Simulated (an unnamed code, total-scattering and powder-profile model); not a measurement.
# Local structure from G(r)

The sample is crystalline FeNiBr6. Simulated PDF in the usual small-box form: Gaussian pair peaks weighted by bi bj/⟨b⟩² (atomic numbers for X-rays), the baseline −4πρ₀r, resolution damping and a Fourier cut at Qmax. Settings: neutron weights, Uiso Br 0.0101, Ni 0.0103, Fe 0.0101 Å², Qmax 30 Å⁻¹, Qdamp 0.01 Å⁻¹, Qbroad 0.02 Å⁻¹, δ₂ 2 Å², r up to 15.0 Å.

```text
 0.90  -0.45   1.00  -0.49   1.10  -0.55   1.20  -0.59
 1.30  -0.65   1.40  -0.69   1.50  -0.74   1.60  -0.79
 1.70  -0.84   1.80  -0.89   1.90  -0.94   2.00  -0.99
 2.10  -1.03   2.20  -0.91   2.30  -0.10   2.40   1.89
 2.50   3.35   2.60   2.19   2.70   0.00   2.80  -1.12
 2.90  -1.41   3.00  -1.48   3.10  -1.51   3.20  -1.41
 3.30  -0.80   3.40   0.69   3.50   2.39   3.60   2.73
 3.70   1.41   3.80  -0.09   3.90  -0.75   4.00  -1.04
 4.10  -1.48   4.20  -1.84   4.30  -1.78   4.40  -1.01
 4.50   0.47   4.60   1.82   4.70   2.13   4.80   1.55
 4.90   0.60   5.00  -0.23   5.10  -0.59   5.20  -0.85
 5.30  -1.44   5.40  -2.00   5.50  -1.88   5.60  -0.98
 5.70   0.16   5.80   1.02   5.90   1.50   6.00   1.28
 6.10   0.50   6.20   0.17   6.30   0.84   6.40   1.64
 6.50   1.51   6.60   0.90   6.70   0.90   6.80   1.14
 6.90   1.00   7.00   0.71   7.10   0.21   7.20  -0.66
 7.30  -1.27   7.40  -1.36   7.50  -1.33   7.60  -1.28
 7.70  -1.12   7.80  -0.90   7.90  -0.78   8.00  -0.89
 8.10  -1.02   8.20  -0.86   8.30  -0.50   8.40  -0.23
 8.50  -0.10   8.60   0.02   8.70   0.28   8.80   0.77
 8.90   1.05   9.00   0.71   9.10   0.18   9.20   0.15
 9.30   0.59   9.40   1.00   9.50   1.17   9.60   1.05
 9.70   0.47   9.80  -0.55   9.90  -1.18  10.00  -0.48
10.10   1.15  10.20   1.86  10.30   0.74  10.40  -1.03
10.50  -2.13  10.60  -2.44  10.70  -2.35  10.80  -2.11
10.90  -1.68  11.00  -0.85  11.10   0.49  11.20   2.20
11.30   3.82  11.40   4.26  11.50   3.00  11.60   0.98
11.70  -0.30  11.80  -0.27
```
(pairs of r in Å and G in Å⁻²)

Q: Which pairs make the first peaks, at what distances and how many?

| maximum (Å) | G (Å⁻²) | heaviest pairs near it |
| --- | --- | --- |
| 2.51 | 3.4 | Br–Ni 2.482 Å, 1 per Br on average; Br–Fe 2.539 Å, 1 per Br on average |
| 3.57 | 2.8 | Br–Br 3.481 to 3.670 Å, 10 per Br on average |

Weights bi bj/⟨b⟩² an atom pair: Br–Br 0.81, Br–Ni 1.22, Br–Fe 1.12, Ni–Ni 1.85, Ni–Fe 1.70, Fe–Fe 1.56.

Some elements scatter nearly alike (Ni and Fe), so their split among the neighbours comes from the model, not from G(r).

Below the shortest distance G follows −4πρ₀r with ρ₀ = 0.0394 Å⁻³, a slope of -0.496 Å⁻³. The cut at Qmax adds ripples of period 2π/Qmax = 0.21 Å.

The structure:

Space group R-3 (no. 148), a = 6.4211 Å, c = 17.0384 Å.

```
site  atom       x       y       z
 18f    Br  0.3590  0.0054  0.2506
  3a    Ni       0       0       0
  3b    Fe     1/3     2/3     1/6
```

The structure is made up (other elements in a known structure type) and was relaxed with DFT (PBE) in that symmetry; it need not be stable.

Measured cost: 91 s on 4 threads of Arm Neoverse V1, shared host (unnamed code, cell relaxation, PBE, spin-polarised, FeNiBr6, 8 atoms, k-mesh 5×5×5, cutoff 420 eV).

[Logs are printed without paths, hosts, clocks, repeated set-up lines and the standing remarks that a program may print on its own settings, such as how far it seeks lower states.]

[A formula made up here can match a known compound.]
